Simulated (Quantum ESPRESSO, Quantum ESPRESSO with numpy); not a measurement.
# Band extrema and thermoelectric coefficients of GaN (3C polytype, cell built by hand), part 5 of 5

Aim: where do the bands of GaN (3C polytype, cell built by hand) have their extrema, how heavy are electrons and holes, and what Seebeck coefficient follows?

Quantum ESPRESSO 7.5; DFT PBEsol, scalar-relativistic, plane waves, GBRV ultrasoft pseudopotentials.

So far, gap on the ground-state mesh (eV): step 2 (a first look on a coarse mesh) 1.67; step 3 (relaxing the structure) 1.73. The relaxed cell has a = 4.496 Å (conventional setting).

**7. Curvature at the band edges**

The curvature is taken from levels at small steps around each extremum, in 13 directions and at two step lengths.

Input file bands.in:

```
&control
  verbosity = 'high'
   calculation = 'bands'
   prefix = 'x'
   outdir = './tmp'
   pseudo_dir = './pseudo'
/
&system
  nbnd = 20
   ibrav = 0
   nat = 2
   ntyp = 2
   ecutwfc = 45.0
   ecutrho = 270.0
   occupations = 'fixed'
/
&electrons
  diago_full_acc = .true.
  diago_thr_init = 1.0d-9
   conv_thr = 1.0d-12
   mixing_beta = 0.7
   electron_maxstep = 100
/
ATOMIC_SPECIES
 Ga     69.7230  Ga.upf
 N      14.0070  N.upf
CELL_PARAMETERS angstrom
     0.000000000    2.247966656    2.247966656
     2.247966656    0.000000000    2.247966656
     2.247966656    2.247966656    0.000000000
ATOMIC_POSITIONS crystal
 Ga     0.000000000   0.000000000   0.000000000
 N      0.750000000   0.750000000   0.750000000
K_POINTS crystal
 106
   0.000000000  0.000000000  0.000000000 1
   0.000000000  0.002862200  0.002862200 1
   0.002862200  0.000000000  0.002862200 1
   0.002862200  0.002862200  0.000000000 1
   0.002023881  0.002023881  0.004047762 1
  -0.002023881  0.002023881  0.000000000 1
   0.002023881  0.004047762  0.002023881 1
  -0.002023881  0.000000000  0.002023881 1
      [... 98 more points cut here ...]
```

Command:

```sh
> OMP_NUM_THREADS=1 mpirun -n 4 pw.x -nk 4 -in bands.in > bands.out
```

Log:

```text
[banner, memory and clock lines left out]
Program PWSCF v.7.5

     Atomic positions and unit cell read from directory:
     ./tmp/x.save/

     Message from routine setup:
     using ibrav=0 with symmetry is DISCOURAGED, use correct ibrav instead

     G-vector sticks info

     bravais-lattice index     =            0
     lattice parameter (alat)  =       6.0076  a.u.
     unit-cell volume          =     153.3191 (a.u.)^3
     number of atoms/cell      =            2
     number of atomic types    =            2
     number of electrons       =        24.00
     number of Kohn-Sham states=           20
     kinetic-energy cutoff     =      45.0000  Ry
     charge density cutoff     =     270.0000  Ry
     Exchange-correlation= SLA  PW   PSX  PSC
                           (   1   4  10   8   0   0   0)

     celldm(1)=   6.007638  celldm(2)=   0.000000  celldm(3)=   0.000000
     celldm(4)=   0.000000  celldm(5)=   0.000000  celldm(6)=   0.000000

     crystal axes: (cart. coord. in units of alat)
               a(1) = (   0.000000   0.707107   0.707107 )
               a(2) = (   0.707107   0.000000   0.707107 )
               a(3) = (   0.707107   0.707107   0.000000 )

     reciprocal axes: (cart. coord. in units 2 pi/alat)
               b(1) = ( -0.707107  0.707107  0.707107 )
               b(2) = (  0.707107 -0.707107  0.707107 )
               b(3) = (  0.707107  0.707107 -0.707107 )

     PseudoPot. # 1 for Ga read from file:
     ./pseudo/Ga.upf
     Pseudo is Ultrasoft + core correction, Zval = 19.0
     Using radial grid of  871 points,  6 beta functions with:
                l(1) =   0
                l(2) =   0
                l(3) =   1
                l(4) =   1
                l(5) =   2
                l(6) =   2
     Q(r) pseudized with  8 coefficients,  rinner =    1.250   1.250   1.250
                                                       1.250   1.250

     PseudoPot. # 2 for N  read from file:
     ./pseudo/N.upf
     Pseudo is Ultrasoft + core correction, Zval =  5.0
     Using radial grid of  729 points,  4 beta functions with:
                l(1) =   0
                l(2) =   0
                l(3) =   1
                l(4) =   1
     Q(r) pseudized with  8 coefficients,  rinner =    0.900   0.900   0.900

     atomic species   valence    mass     pseudopotential
     Ga               19.00    69.72300     Ga( 1.00)
     N                 5.00    14.00700     N ( 1.00)

     24 Sym. Ops. (no inversion) found

   Cartesian axes

     site n.     atom                  positions (alat units)
         1        Ga     tau(   1) = (   0.0000000   0.0000000   0.0000000  )
         2        N      tau(   2) = (   1.0606602   1.0606602   1.0606602  )

   Crystallographic axes

     site n.     atom                  positions (cryst. coord.)
         1        Ga     tau(   1) = (  0.0000000  0.0000000  0.0000000  )
         2        N      tau(   2) = (  0.7500000  0.7500000  0.7500000  )

     number of k points=   106
                       cart. coord. in units 2pi/alat
        k(    1) = (   0.0000000   0.0000000   0.0000000), wk =   0.0188679
        k(    2) = (   0.0040478   0.0000000  -0.0000000), wk =   0.0188679
        k(    3) = (   0.0000000   0.0040478  -0.0000000), wk =   0.0188679
        k(    4) = (  -0.0000000   0.0000000   0.0040478), wk =   0.0188679
        k(    5) = (   0.0028622   0.0028622  -0.0000000), wk =   0.0188679
        k(    6) = (   0.0028622  -0.0028622  -0.0000000), wk =   0.0188679
        [...]

                       cryst. coord.
        k(    1) = (   0.0000000   0.0000000   0.0000000), wk =   0.0188679
        k(    2) = (   0.0000000   0.0028622   0.0028622), wk =   0.0188679
        k(    3) = (   0.0028622   0.0000000   0.0028622), wk =   0.0188679
        k(    4) = (   0.0028622   0.0028622   0.0000000), wk =   0.0188679
        k(    5) = (   0.0020239   0.0020239   0.0040478), wk =   0.0188679
        k(    6) = (  -0.0020239   0.0020239  -0.0000000), wk =   0.0188679
        [...]

     Dense  grid:    11575 G-vectors     FFT dimensions: (  32,  32,  32)

     Smooth grid:     6231 G-vectors     FFT dimensions: (  25,  25,  25)

     Dynamical RAM for                 wfc:       0.24 MB

     Dynamical RAM for     wfc (w. buffer):       0.24 MB

     Dynamical RAM for           str. fact:       0.35 MB

     Dynamical RAM for           local pot:       0.00 MB

     Dynamical RAM for          nlocal pot:       0.31 MB

     Dynamical RAM for                qrad:       2.64 MB

     Dynamical RAM for          rho,v,vnew:       1.28 MB

     Dynamical RAM for           G-vectors:       0.71 MB

     Dynamical RAM for          h,s,v(r/c):       0.07 MB

     Dynamical RAM for          <psi|beta>:       0.01 MB

     Dynamical RAM for                 psi:       0.48 MB

     Dynamical RAM for                hpsi:       0.48 MB

     Dynamical RAM for                spsi:       0.48 MB

     Dynamical RAM for      wfcinit/wfcrot:       0.49 MB

     Dynamical RAM for           addusdens:       8.39 MB

     Check: negative core charge=   -0.000001

     The potential is recalculated from file :
     ./tmp/x.save/charge-density

     Starting wfcs are   16 randomized atomic wfcs +    4 random wfcs

     Band Structure Calculation
     Davidson diagonalization with overlap

     Computing kpt #:     1  of    27 on this pool

     Computing kpt #:     2  of    27 on this pool

     Computing kpt #:     3  of    27 on this pool

     Computing kpt #:     4  of    27 on this pool

     Computing kpt #:     5  of    27 on this pool

     Computing kpt #:     6  of    27 on this pool

     Computing kpt #:     7  of    27 on this pool

     Computing kpt #:     8  of    27 on this pool

     Computing kpt #:     9  of    27 on this pool

     Computing kpt #:    10  of    27 on this pool

     Computing kpt #:    11  of    27 on this pool

     Computing kpt #:    12  of    27 on this pool

     Computing kpt #:    13  of    27 on this pool

     Computing kpt #:    14  of    27 on this pool

     Computing kpt #:    15  of    27 on this pool

     Computing kpt #:    16  of    27 on this pool

[...]
Computing kpt #:    20  of    27 on this pool

     Computing kpt #:    21  of    27 on this pool

     Computing kpt #:    22  of    27 on this pool

     Computing kpt #:    23  of    27 on this pool

     Computing kpt #:    24  of    27 on this pool

     Computing kpt #:    25  of    27 on this pool

     Computing kpt #:    26  of    27 on this pool

     Computing kpt #:    27  of    27 on this pool

     ethr =  1.00E-09,  avg # of iterations = 23.0

     End of band structure calculation

          k = 0.0000 0.0000 0.0000 (   749 PWs)   bands (ev):

   -81.6780 -81.6780 -81.6780  -5.1755  -2.6021  -2.6021  -2.6021  -2.2676
    -2.2676  10.8169  10.8169  10.8169  12.5485  21.0746  21.0746  21.0746
    28.2930  29.5025  29.5025  29.5025

          k = 0.0040 0.0000-0.0000 (   749 PWs)   bands (ev):

   -81.6780 -81.6780 -81.6780  -5.1753  -2.6021  -2.6021  -2.6021  -2.2676
    -2.2676  10.8154  10.8166  10.8166  12.5501  21.0738  21.0749  21.0749
    28.2938  29.4917  29.5031  29.5031

          k = 0.0000 0.0040-0.0000 (   749 PWs)   bands (ev):

   -81.6780 -81.6780 -81.6780  -5.1753  -2.6021  -2.6021  -2.6021  -2.2676
    -2.2676  10.8154  10.8166  10.8166  12.5501  21.0738  21.0749  21.0749
    28.2938  29.4917  29.5031  29.5031

          k =-0.0000 0.0000 0.0040 (   749 PWs)   bands (ev):

   -81.6780 -81.6780 -81.6780  -5.1753  -2.6021  -2.6021  -2.6021  -2.2676
    -2.2676  10.8154  10.8166  10.8166  12.5501  21.0738  21.0749  21.0749
    28.2938  29.4917  29.5031  29.5031

     [... levels at further points cut ...]
          k = 0.0088-0.0088-0.0088 (   749 PWs)   bands (ev):

   -81.6780 -81.6780 -81.6780  -5.1736  -2.6019  -2.6019  -2.6016  -2.2676
    -2.2676  10.7915  10.8152  10.8152  12.5701  21.0651  21.0775  21.0775
    28.3048  29.4439  29.4439  29.4903

     XML data file, pseudopotentials, collected wavefunctions
```

Elapsed: 3.1 s, on 4 MPI ranks of Arm Neoverse V2, shared host; peak memory 0.08 GiB; 12 s of CPU time.

This step gave:

- gap: 1.732 eV
- least direct gap at the extrema: 1.732 eV

Principal masses from central differences at 0.008 and 0.03 1/Å; none where several bands meet, where no mass tensor could be fitted or where the gap at the point is too small for a parabola; 0.04 and 0.08 1/Å away from Γ, extrapolated to zero step, since the plane-wave count jumps with k. Band extrema:

| band | point | k1 | k2 | k3 | valleys in the zone | degeneracy | E - E_VBM (eV) | direct gap there (eV) | m1 (m_e) | m2 (m_e) | m3 (m_e) | DOS mass of one valley (m_e) | conductivity mass (m_e) | non-parabolicity (1/eV) |
| --- | --- | --- | --- | --- | --- | --- | --- | --- | --- | --- | --- | --- | --- | --- |
| conduction | Γ | 0 | 0 | 0 | 1 | 1 | 1.732 | 1.732 | 0.157 | 0.157 | 0.157 | 0.157 | 0.157 | - |
| valence | Γ | 0 | 0 | 0 | 1 | 3 | 0 | 1.732 | - | - | - | - | - | - |

Cartesian directions of the cell. Directional masses, by row:

| band | point | branch from the edge | offset from the edge (eV) | m along 100 (m_e) | m along 010 (m_e) | m along 001 (m_e) | m along 110 (m_e) | m along 101 (m_e) | m along 011 (m_e) | m along 111 (m_e) |
| --- | --- | --- | --- | --- | --- | --- | --- | --- | --- | --- |
| conduction | Γ | 1 | 0 | 0.157 | 0.157 | 0.157 | 0.157 | 0.157 | 0.157 | 0.157 |
| valence | Γ | 1 | 0 | 0.863 | 0.863 | 0.863 | 5.18 | 5.18 | 5.18 | 1.94 |
| valence | Γ | 2 | 0 | 0.863 | 0.863 | 0.863 | 0.863 | 0.863 | 0.863 | 1.94 |
| valence | Γ | 3 | 0 | 0.161 | 0.161 | 0.161 | 0.139 | 0.139 | 0.139 | 0.133 |

Band alignment, in eV, zero at the valence-band maximum:

|  | energy (eV) |
| --- | --- |
| conduction Γ | 1.73 |
| valence Γ | 0.00 |
| valence Γ | 0.00 |
| valence Γ | 0.00 |

The refined gap is 1.732 eV, within a few meV of the value on the ground-state mesh. The valence top is threefold here, which spin–orbit coupling would split.

**8. Boltzmann transport at constant relaxation time**

Boltzmann transport with one relaxation time: doping only moves the chemical potential, and τ drops out of the Seebeck and Hall coefficients.

This step: DFT PBEsol, scalar-relativistic, plane waves, GBRV ultrasoft pseudopotentials (Quantum ESPRESSO with numpy post-processing).

This step gave:

```
hole density-of-states mass at 300 K     : 2.7 m_e, all valleys
electron density-of-states mass at 300 K : 0.166 m_e, all valleys; rough where light
gap used                                 : 1.732 eV
```

Rigid bands, constant relaxation time; rows that the mesh does not resolve are left out; x, y and z agree. Transport, by row:

```csv
T (K),"doping (cm^-3, + holes)",mu - E_VBM (eV),S x (uV/K),sigma/tau x (1/(Ω m s)),kappa_e/tau x (W/(m K s)),S² sigma/tau x (W/(m K² s)),"R_H, B along z (cm³/C)",Lorenz number (1e-8 V²/K²),conductivity mass (m_e),minority/majority carriers,mean S with tau ~ 1/DOS (uV/K)
300,-1.00e21,2.961,-10.7,6.26e19,4.59e14,7.17e9,-0.00615,2.44,0.45,2.00e-51,0.3
300,-3.00e20,2.434,-14.5,2.69e19,1.95e14,5.65e9,-0.0206,2.41,0.314,4.80e-42,-7.1
300,-1.00e20,2.127,-27.6,1.17e19,8.53e13,8.91e9,-0.0626,2.43,0.241,2.10e-36,-5.6
300,1.00e17,0.1813,842.5,3.02e15,1.65e10,2.14e9,70.1,1.82,0.935,1.50e-25,787.1
300,1.00e18,0.1217,644.1,3.02e16,1.65e11,1.25e10,7.01,1.82,0.934,1.50e-27,588.8
300,3.00e18,0.0931,549.6,9.05e16,4.95e11,2.73e10,2.33,1.82,0.934,1.70e-28,494.5
300,1.00e19,0.0615,446.2,3.02e17,1.65e12,6.02e10,0.698,1.82,0.932,1.50e-29,392
300,3.00e19,0.0317,352.5,9.11e17,4.97e12,1.13e11,0.23,1.82,0.928,1.60e-30,300.9
300,1.00e20,-0.0042,251.7,3.08e18,1.68e13,1.95e11,0.0671,1.82,0.915,1.20e-31,207.9
300,3.00e20,-0.0455,163.4,9.43e18,5.27e13,2.52e11,0.0212,1.86,0.896,7.90e-33,133.1
300,1.00e21,-0.1198,80.6,3.12e19,2.01e14,2.03e11,0.00598,2.15,0.902,1.30e-34,58.3
600,-3.00e20,2.428,-31,2.67e19,3.86e14,2.56e10,-0.0208,2.41,0.317,4.60e-21,-10.1
600,-1.00e20,2.118,-52.9,1.15e19,1.60e14,3.23e10,-0.0627,2.32,0.244,5.50e-18,-18.1
600,-3.00e19,1.912,-101.5,4.11e18,5.24e13,4.24e10,-0.21,2.12,0.206,1.00e-15,-43.3
600,-3.00e18,1.715,-263.2,4.56e17,5.08e12,3.16e10,-2.09,1.86,0.186,4.50e-13,-209.9
600,-1.00e18,1.651,-354.6,1.53e17,1.68e12,1.93e10,-6.28,1.83,0.184,4.60e-12,-301.3
600,-1.00e17,1.529,-551.5,1.54e16,1.67e11,4.67e9,-62.8,1.81,0.183,4.90e-10,-498.2
600,1.00e17,0.4209,922,3.08e15,3.21e10,2.62e9,62.4,1.74,0.916,4.90e-10,880.3
600,1.00e18,0.3018,723.6,3.08e16,3.21e11,1.61e10,6.24,1.74,0.916,4.90e-12,681.9
600,3.00e18,0.2449,628.9,9.23e16,9.62e11,3.65e10,2.08,1.74,0.915,5.50e-13,587.3
600,1.00e19,0.1823,525.3,3.08e17,3.21e12,8.49e10,0.623,1.74,0.915,4.90e-14,483.8
600,3.00e19,0.1245,430.9,9.24e17,9.66e12,1.72e11,0.207,1.74,0.915,5.30e-15,389.8
600,1.00e20,0.0588,328,3.08e18,3.26e13,3.32e11,0.0618,1.76,0.914,4.50e-16,288.4
600,3.00e20,-0.0076,235.9,9.25e18,1.01e14,5.15e11,0.0202,1.81,0.914,4.20e-17,199.2
600,1.00e21,-0.1029,142.7,3.04e19,3.61e14,6.19e11,0.00585,1.98,0.926,2.00e-18,109.9
900,-3.00e20,2.418,-46.4,2.64e19,5.61e14,5.68e10,-0.0209,2.36,0.32,6.20e-14,-12.5
900,-1.00e20,2.104,-78.6,1.12e19,2.24e14,6.95e10,-0.0632,2.22,0.251,1.10e-11,-29.9
900,-3.00e19,1.888,-141.6,3.93e18,7.12e13,7.88e10,-0.211,2.01,0.215,5.80e-10,-77.4
900,-1.00e19,1.758,-219.8,1.39e18,2.37e13,6.72e10,-0.633,1.89,0.203,9.30e-9,-155.2
900,-3.00e18,1.647,-317.1,4.27e17,7.05e12,4.29e10,-2.11,1.83,0.198,1.30e-7,-253.3
900,-1.00e18,1.557,-409.8,1.43e17,2.34e12,2.41e10,-6.33,1.82,0.197,1.20e-6,-346.3
900,-1.00e17,1.376,-607.2,1.44e16,2.36e11,5.30e9,-63.2,1.82,0.196,1.30e-4,-543.9
900,1.00e17,0.6805,969.6,3.03e15,5.75e10,2.85e9,59,2.11,0.931,1.30e-4,826.2
900,1.00e18,0.5019,772.7,3.02e16,4.84e11,1.81e10,5.92,1.78,0.932,1.30e-6,729.4
900,3.00e18,0.4166,678,9.08e16,1.45e12,4.17e10,1.97,1.78,0.932,1.40e-7,635.7
900,1.00e19,0.323,574.3,3.02e17,4.84e12,9.98e10,0.592,1.78,0.932,1.30e-8,532.2
900,3.00e19,0.237,479.8,9.07e17,1.45e13,2.09e11,0.197,1.78,0.932,1.40e-9,437.8
900,1.00e20,0.1408,376.7,3.02e18,4.87e13,4.29e11,0.0589,1.79,0.933,1.20e-10,335.1
900,3.00e20,0.0476,283.9,9.04e18,1.48e14,7.29e11,0.0195,1.82,0.935,1.20e-11,243.3
900,1.00e21,-0.0733,187.1,2.98e19,5.16e14,1.04e12,0.00568,1.93,0.946,7.70e-13,148.7
```

Mean of the diagonal. Table of Seebeck coefficient by p-type doping:

```csv
p-type doping (cm^-3),300 K (μV/K),600 K (μV/K),900 K (μV/K)
1.0e17,842,922,970
1.0e18,644,724,773
3.0e18,550,629,678
1.0e19,446,525,574
3.0e19,352,431,480
1.0e20,252,328,377
3.0e20,163,236,284
1.0e21,80.6,143,187
```

Table of density of states by energy, zero at the valence-band maximum; read off at these points:

energy (eV), density of states (states/eV/cell) and a bar:
```
    -1.40       1.41 #############################
    -1.20       1.36 ############################
    -1.04       1.45 ##############################
    -1.00       1.39 #############################
    -0.80       0.86 ##################
    -0.60       0.67 ##############
    -0.40       0.53 ###########
    -0.20       0.33 #######
     0.00       0.02 
     0.20       0.00 
     0.40       0.00 
     0.60       0.00 
     0.80       0.00 
     1.00       0.00 
     1.20       0.00 
     1.40       0.00 
     1.60       0.00 
     1.80       0.00 
     2.00       0.01 
     2.20       0.01 
     2.40       0.03 #
     2.60       0.03 #
     2.80       0.04 #
     3.00       0.04 #
     3.20       0.06 #
```

Settings: bands on 18×18×18 points, 1247 star functions (5 a point), sums on 108×108×108; no shift of the gap.

The thermal density-of-states mass of electrons, 0.17 mₑ, agrees with 0.16 mₑ from the curvature and the valley count.

**9. Results**

| Property | Result |
| --- | --- |
| gap | 1.732 eV, direct |
| valence-band maximum | Γ |
| conduction-band minimum | Γ |
| electron masses (mₑ) | 0.157, 0.157, 0.157 |
| hole masses along [100], from the top branch down (mₑ) | 0.863, 0.863, 0.161 |
| hole masses along [111], from the top branch down (mₑ) | 1.94, 1.94, 0.133 |
| Seebeck coefficient at 300 K, p-type 1e19 cm⁻³ (x, y, z) | 446, 446, 446 µV/K |

What this shows: GaN (3C polytype, cell built by hand) has a direct gap of 1.73 eV at this level, from Γ to Γ, with conductivity masses of 0.16 mₑ (from the curvature) for electrons and 0.93 mₑ (thermal average) for holes. The conduction valley is nearly isotropic. The valence top is 3-fold degenerate, so holes have several branches whose masses depend on direction. Spin–orbit coupling, left out here, would split a branch off, which lowers the hole density of states and the p-type Seebeck coefficient. At 1e20 cm⁻³ and 300 K the power factor over τ is larger for holes, by a factor of 22; equal relaxation times are assumed, which favours heavy bands. In a two-band k·p picture mₑ/m* = 1 + E_P/E_g, which gives a Kane energy of 9 eV: the mass scales with the gap, so a level that opens the gap makes the electrons heavier. Between 1e17 and 1e18 cm⁻³ the Seebeck coefficient of holes falls by 198 µV/K, the (k/e) ln 10 = 198 µV/K a decade of a non-degenerate gas. Semilocal functionals usually give gaps that are too small, and light masses that are too light along with them. Spin–orbit coupling is left out, which can shift and split bands of the heavier elements. The cell was built by hand with ideal stacking and relaxed free-standing, without a substrate.

[Launcher and loader lines and one remark on files are left out of these logs.]

[Logs are printed without paths, hosts, clocks, repeated set-up lines and the standing remarks that a program may print on its own settings, such as how far it seeks lower states.]

[Hosts, paths, dates, database ids (printed as entryN), source tags and the programs' standing remarks are cut or masked in the printed files.]
